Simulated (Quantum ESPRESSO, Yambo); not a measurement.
# InS (GaSe-type monolayer): G0W0 with Yambo, start to end, part 2 of 2

Wanted: ground state, empty states, screening and self-energy for InS (GaSe-type monolayer).

Quantum ESPRESSO 7.5 and Yambo 5.3.0; PBE and many-body steps on it, plane waves. Known limits of the many-body steps: not at the basis limit; no spin-orbit coupling.

So far. Step 2 (Ground state): The gap is indirect, with the least direct gap 0.08 eV higher. Step 3 (Empty states on the mesh, 6×6×1 mesh, 98 bands): On this mesh the gap is 1.645 eV.

### 5. Screening and self-energy, 6×6×1 mesh, 98 bands, screening to 88.4 eV

G0W0 replaces the xc potential by the self-energy, built once from these orbitals. Only a window of levels is corrected, while the sums run over the empty bands that the input names.

This step: G0W0 on PBE, plane waves, norm-conserving pseudopotentials.

The input, gw1.in:

```
HF_and_locXC
gw0
dyson
ppa
em1d
rim_cut
rim_w
RandQpts= 3000000
RandGvec= 100 RL
CUTGeo= "slab z"
RandGvecW= 9 RL
EXXRLvcs= 80 Ry
VXCRLvcs= 320 Ry
Chimod= "HARTREE"
% BndsRnXp
 1 | 98 |
%
NGsBlkXp= 6.5 Ry
% LongDrXp
 1 | 1 | 0 |
%
% GbndRnge
 1 | 98 |
%
DysSolver= "n"
ExtendOut
PPAPntXp= 27.21138 eV
% QPkrange
 2 | 2 | 26 | 29 |
 1 | 1 | 26 | 29 |
%
```

On the command line:

```bash
$ OMP_NUM_THREADS=2 mpirun -n 2 yambo -F gw1.in -J gw1 -C gw1 > gw1.log
```

The program printed:

```text
 Yambo, version 5.3.0

 [02] CORE Variables Setup
 =========================

  [... cell, symmetries and grids as in the set-up ...]

  [02.05] Energies & Occupations
  ==============================

  [X] === General ===
  [X] Electronic Temperature                        :  0.000000  0.000000 [eV K]
  [X] Bosonic    Temperature                        :  0.000000  0.000000 [eV K]
  [X] Finite Temperature mode                       : no
  [X] El. density                                   :  0.21304E+24 [cm-3]
  [X] Fermi Level                                   : -0.764624 [eV]

  [X] === Gaps and Widths ===
  [X] Conduction Band Min                           :  1.644869 [eV]
  [X] Valence Band Max                              :  0.000000 [eV]
  [X] Filled Bands                                  :  27
  [X] Empty Bands                                   :   28   98
  [X] Direct Gap                                    :  1.727941 [eV]
  [X] Direct Gap localized at k                     :  1
  [X] Indirect Gap                                  :  1.644869 [eV]
  [X] Indirect Gap between kpts                     :  2  1
  [X] Last valence band width                       :  0.898428 [eV]
  [X] 1st conduction band width                     :  1.449672 [eV]

 [03] Transferred momenta grid and indexing
 ==========================================

 IBZ Q-points                                      :   7
 BZ  Q-points                                      :   36

 K/Q-points units:
 rlu = crystal or reduced units; cc = cartesian coordinates; iku = interal k-units

 Q [1]          [rlu]:  0.000000  0.000000  0.000000
 Q [2]          [rlu]:  0.11632E-16  0.16667       0.0000
 Q [3]          [rlu]:  0.23265E-16  0.33333       0.0000
 Q [4]          [rlu]: -0.34897E-16 -0.50000       0.0000
 Q [5]          [rlu]:  0.166667  0.166667  0.000000
 Q [6]          [rlu]:  0.166667  0.333333  0.000000
 Q [7]          [rlu]:  0.333333  0.333333  0.000000

 [04] Coloumb potential Random Integration (RIM)
 ===============================================

 Performing RIM of v_slab

  [04.01] RIM initialization
  ==========================

  * Diagonal components only detected *

  8 x (sBL volume)        :  0.032226 [a.u.]
  sBZ random points       :  3000000
  Points outside the sBZ  :  24001124
  RL volume               :  0.145015 [a.u.]
  Integrated volume       :  0.145009 [a.u.]

  [04.02] RIM integrals
  =====================

  Gamma point sphere radius             :  0.038281 [a.u.]
  Points outside the sphere             :  2398760
  [Int_sBZ(q=0) 1/q^2]*(Vol_sBZ)^(-1/3) =:  7.602313
                                 should be <:  7.795600

  Summary of Coulomb integrals for non-metallic bands |Q|[au] RIM/Bare

  Q [1] 0.100000E-4 0.975206 * Q [2] 0.163033 1.057340
  Q [5] 0.282382 1.038746 * Q [3] 0.326067 1.031641
  Q [6] 0.431346 1.019502 * Q [4] 0.489100 1.015554
  Q [7] 0.564764 1.011496
  Non-periodic chartesian directions : none
  Optical renormalization            :  35.90480 [au]
  Polarizability dimension           : length

 [05] Coloumb potential CutOffslab
 =================================

 Cut directionsZ
 Slab Cutoff:Z
 Symmetry test passed : yes

 [06] Dipoles
 ============

  [06.01] Setup: observables and procedures
  =========================================

  [WARNING] [x,Vnl] slows the Dipoles computation. To neglect it rename the ns.kb_pp file

 [07] Dynamic Dielectric Matrix (PPA)
 ====================================

 [WR./gw1//ndb.pp]---------------------------------------------------------------
  Brillouin Zone Q/K grids (IBZ/BZ)                :    7   36    7   36
  RL vectors                                       :  24793 [WF]
  Coulomb cutoff potential                         : slab z
  Electronic Temperature                           :  0.000000 [K]
  Bosonic    Temperature                           :  0.000000 [K]
  PPA    diel. fun.  energies                      : Perdew, Burke & Ernzerhof(X)+Perdew, Burke & Ernzerhof(C)
  wavefunctions                                    : Perdew, Burke & Ernzerhof(X)+Perdew, Burke & Ernzerhof(C)
  Global Gauge                                     : length
  X matrix size                                    :   407
  X band range                                     :    1   98
  X e/h energy range                               : -1.000000 -1.000000 [eV]
  X Time ordering                                  : R
  X Hxc Kernel                                     : HARTREE
  X Drude frequency                                :  0.000000  0.000000
  X poles                                          :  100.0000 [o/o]
  RL vectors in the sum                            :  24793
  [r,Vnl] included                                 : yes
  Field direction                                  :  0.707107E-5  0.707107E-5   0.00000
  BZ energy Double Grid                            : no
  BZ energy DbGd points                            : 0
  BZ Q point size factor                           : -1.000000
  X Optical Averaged directions                    : none

 [08] Local Exchange-Correlation + Non-Local Fock
 ================================================

 [VXC] Plane waves :  165385
 [EXS] Plane waves :  20671

 QP @ state[ 1 ] K range:  1  2
 QP @ state[ 1 ] b range:  26  29

 [xc] Functional : Perdew, Burke & Ernzerhof(X)+Perdew, Burke & Ernzerhof(C)
 [xc] LIBXC used to calculate xc functional
  PP Number of Atomic Species                      :  2
  NLCC RL compoments                               :  165385
  PP Number of Atomic Species                      :  2
  NLCC RL compoments                               :  165385

 [xc] E_xc :  -37.45048 [Ha]
      E_xc :  -74.90095 [Ry]

  Local XC kind (lXC) : Perdew, Burke & Ernzerhof(X)+Perdew, Burke & Ernzerhof(C)
  Non-Local XC kind (nlXC) : Hartree-Fock

  Corrections @ K [1] :  [eV]
 <26|nlXC|26> = -16.45750 -0.28258E-17 <26|lXC|26> = -13.70676 -0.18882E-15
 <27|nlXC|27> = -14.28888  0.61975E-17 <27|lXC|27> = -11.98202 -0.29280E-28
 <28|nlXC|28> = -8.187953  0.36228E-19 <28|lXC|28> = -11.59681 -0.37763E-15
 <29|nlXC|29> = -6.613490 -0.32396E-18 <29|lXC|29> = -10.67723 -0.47204E-16

  Corrections @ K [2] :  [eV]
 <26|nlXC|26> = -16.35641  0.13169E-17 <26|lXC|26> = -13.51149 -0.94408E-16
 <27|nlXC|27> = -14.48452 -0.53621E-17 <27|lXC|27> = -12.20208 -0.37763E-15
 <28|nlXC|28> = -8.685407 -0.21807E-17 <28|lXC|28> = -12.40605 -0.18882E-15
 <29|nlXC|29> = -6.408485 -0.34319E-18 <29|lXC|29> = -10.64318 -0.47204E-16

 [09] Dyson equation: Newton solver
 ==================================

  [09.01] RIM-W interpolation
  ===========================

  [WARNING] RIM-W works only for 2D semiconductors with slab cutoff
  Found compatible q grid: 2D
  q_min[ 1 ]:  0.16667      0.66696E-12   0.0000     [rlu]
   0.166667  0.083333  0.000000 [iku]
  q_min[ 2 ]:  0.11632E-16  0.16667       0.0000     [rlu]
  -0.98068E-11  0.16667       0.0000     [iku]
  G-vectors :   9
  G-vectors loaded:   63
  Number of interpolated frequencies:  2

  Evaluating coefficients q = 0
  Evaluating coefficients q = 0

  [09.02] RIM-W integrals
  =======================

  8 x (sBL volume)        :  0.032226 [a.u.]
  sBZ random points       :  3000000
  Points outside the sBZ  :  24001124
  RL volume               :  0.145015 [a.u.]
  Integrated volume       :  0.145009 [a.u.]

  [09.03] RIM integrals
  =====================

  Comparison between head Wc = W - v averages: < Wc > [au] RIM-W/RIM

   < -Wc [Q = 1] > 0.256736E-1 0.263208E-4 * < -Wc [Q = 2] > 0.004159 0.003994
   < -Wc [Q = 3] > 0.770952E-3 0.757490E-3 * < -Wc [Q = 4] > 0.268804E-3 0.266137E-3
   < -Wc [Q = 5] > 0.001113 0.001091 * < -Wc [Q = 6] > 0.379669E-3 0.376271E-3
   < -Wc [Q = 7] > 0.185897E-3 0.185060E-3

  Comparison between head Wc = W - v averages: < Wc > [au] RIM-W/RIM

   < -Wc [G = 1,G`=0] > 0.256736E-1 0.263208E-4 * < -Wc [G = 2,G`=0] >-0.001914 0.000000
   < -Wc [G = 3,G`=0] >-0.001914 0.000000 * < -Wc [G = 4,G`=0] >-0.536574E-4  0.00000
   < -Wc [G = 5,G`=0] >-0.536574E-4  0.00000 * < -Wc [G = 6,G`=0] > 0.183156E-3  0.00000
   < -Wc [G = 7,G`=0] > 0.183156E-3  0.00000 * < -Wc [G = 8,G`=0] >-0.223216E-4  0.00000
   < -Wc [G = 9,G`=0] >-0.223216E-4  0.00000

 [10] G0W0 (W PPA)
 =================

 [  GW  ] Bands range     :    1   98
 [GW/PPA] G damping       :  0.100000 [eV]

 QP @ state[ 1 ] K range:  1  2
 QP @ state[ 1 ] b range:  26  29

  Sc/G bands                                       :    1   98
  Sc/G damping                                     :  0.100000 ev
  Sc bands terminator                              : no
  Sx RL components                                 :  20671

  QP @ state[ 1 ] K range                          :  1  2
  QP @ state[ 1 ] b range                          :  26  29
  GF energies kind                                 : Perdew, Burke & Ernzerhof(X)+Perdew, Burke & Ernzerhof(C)
  GF WF`s kind                                     : Perdew, Burke & Ernzerhof(X)+Perdew, Burke & Ernzerhof(C)
  Xs energies kind                                 : Perdew, Burke & Ernzerhof(X)+Perdew, Burke & Ernzerhof(C)
  Xs WF`s kind                                     : Perdew, Burke & Ernzerhof(X)+Perdew, Burke & Ernzerhof(C)

 [14] Game Over & Game summary
```

Numbers from this step:

| Item | Value |
| --- | --- |
| G0W0 gap on the points computed | 3.251 eV |
| starting gap on the mesh | 1.645 eV |
| k of the valence top | 0, 0.1667, 0 |
| k of the conduction bottom | 0, 0, 0 |
| least direct G0W0 gap on the computed points | 3.356 eV |
| Z at the valence top | 0.7709 |
| Z at the conduction bottom | 0.7906 |

The gap on the mesh goes from 1.64 eV to 3.25 eV, a correction of +1.61 eV.

Limits: finite bands, cutoff and mesh; no spin-orbit coupling. v1 is the top filled band, c1 the lowest empty one. The levels before and after the correction (eV, zero at the valence-band top of each column):

|  | conduction bottom | valence top |
| --- | --- | --- |
| Kohn-Sham | 1.64 | 0.00 |
| G0W0 | 3.25 | 0.00 |

|  | level | energy (eV) |
| --- | --- | --- |
| Kohn-Sham | Γ v2 | -0.779 |
| Kohn-Sham | Γ v1 | -0.083 |
| Kohn-Sham | Γ c1 | 1.645 |
| Kohn-Sham | Γ c2 | 3.076 |
| Kohn-Sham | (0 0.167 0) v2 | -1.025 |
| Kohn-Sham | (0 0.167 0) v1 | 0.000 |
| Kohn-Sham | (0 0.167 0) c1 | 2.497 |
| Kohn-Sham | (0 0.167 0) c2 | 3.764 |
| G0W0 | Γ v2 | -0.679 |
| G0W0 | Γ v1 | -0.105 |
| G0W0 | Γ c1 | 3.251 |
| G0W0 | Γ c2 | 4.705 |
| G0W0 | (0 0.167 0) v2 | -0.957 |
| G0W0 | (0 0.167 0) v1 | 0.000 |
| G0W0 | (0 0.167 0) c1 | 4.245 |
| G0W0 | (0 0.167 0) c2 | 5.415 |

### 6. Where the time went

Times are wall times on the hardware named with each run, good to a factor of about two.

| step | time | memory (GiB) |
| --- | --- | --- |
| ground state | 57 s | 0.88 |
| empty states on the mesh | 51 s | 1.1 |

### 7. Outcome

| Property | Result |
| --- | --- |
| PBE gap | 1.64 eV, indirect |
| G0W0 gap on the mesh | 3.25 eV |
| GW settings | 6×6×1 mesh, 98 bands, screening to 88.4 eV, Godby-Needs plasmon pole |
| known limits | not at the basis limit; no spin-orbit coupling |

G0W0 moves the gap on the mesh from 1.64 eV to 3.25 eV (+1.61 eV), with Z of 0.77 and 0.79 at the edges. Only 2 of the mesh's irreducible points were corrected, so a valley elsewhere could overtake. The dearest step here is «screening and self-energy». Bands and cutoff are finite, so the gap is not at the basis limit. The miss can reach some tenths of an eV and take either sign; the mesh is an error of its own. In the G0W0 run levels were corrected at 2 k points alone, so a gap called «on the mesh» is the least over those, and an edge elsewhere would be missed. The many-body steps are scalar-relativistic: spin-orbit coupling is not in them.

[Paths, hosts, dates, memory and timing lines, banners, echoed tables and standing remarks are left out of the program output.]

[Logs are printed without paths, hosts, clocks, repeated set-up lines and the standing remarks that a program may print on its own settings, such as how far it seeks lower states.]

[Runs of the session that timed out or met a known fault of the program may be left out.]

[Hosts, paths, dates, database ids (printed as entryN), source tags and the programs' standing remarks are cut or masked in the printed files.]
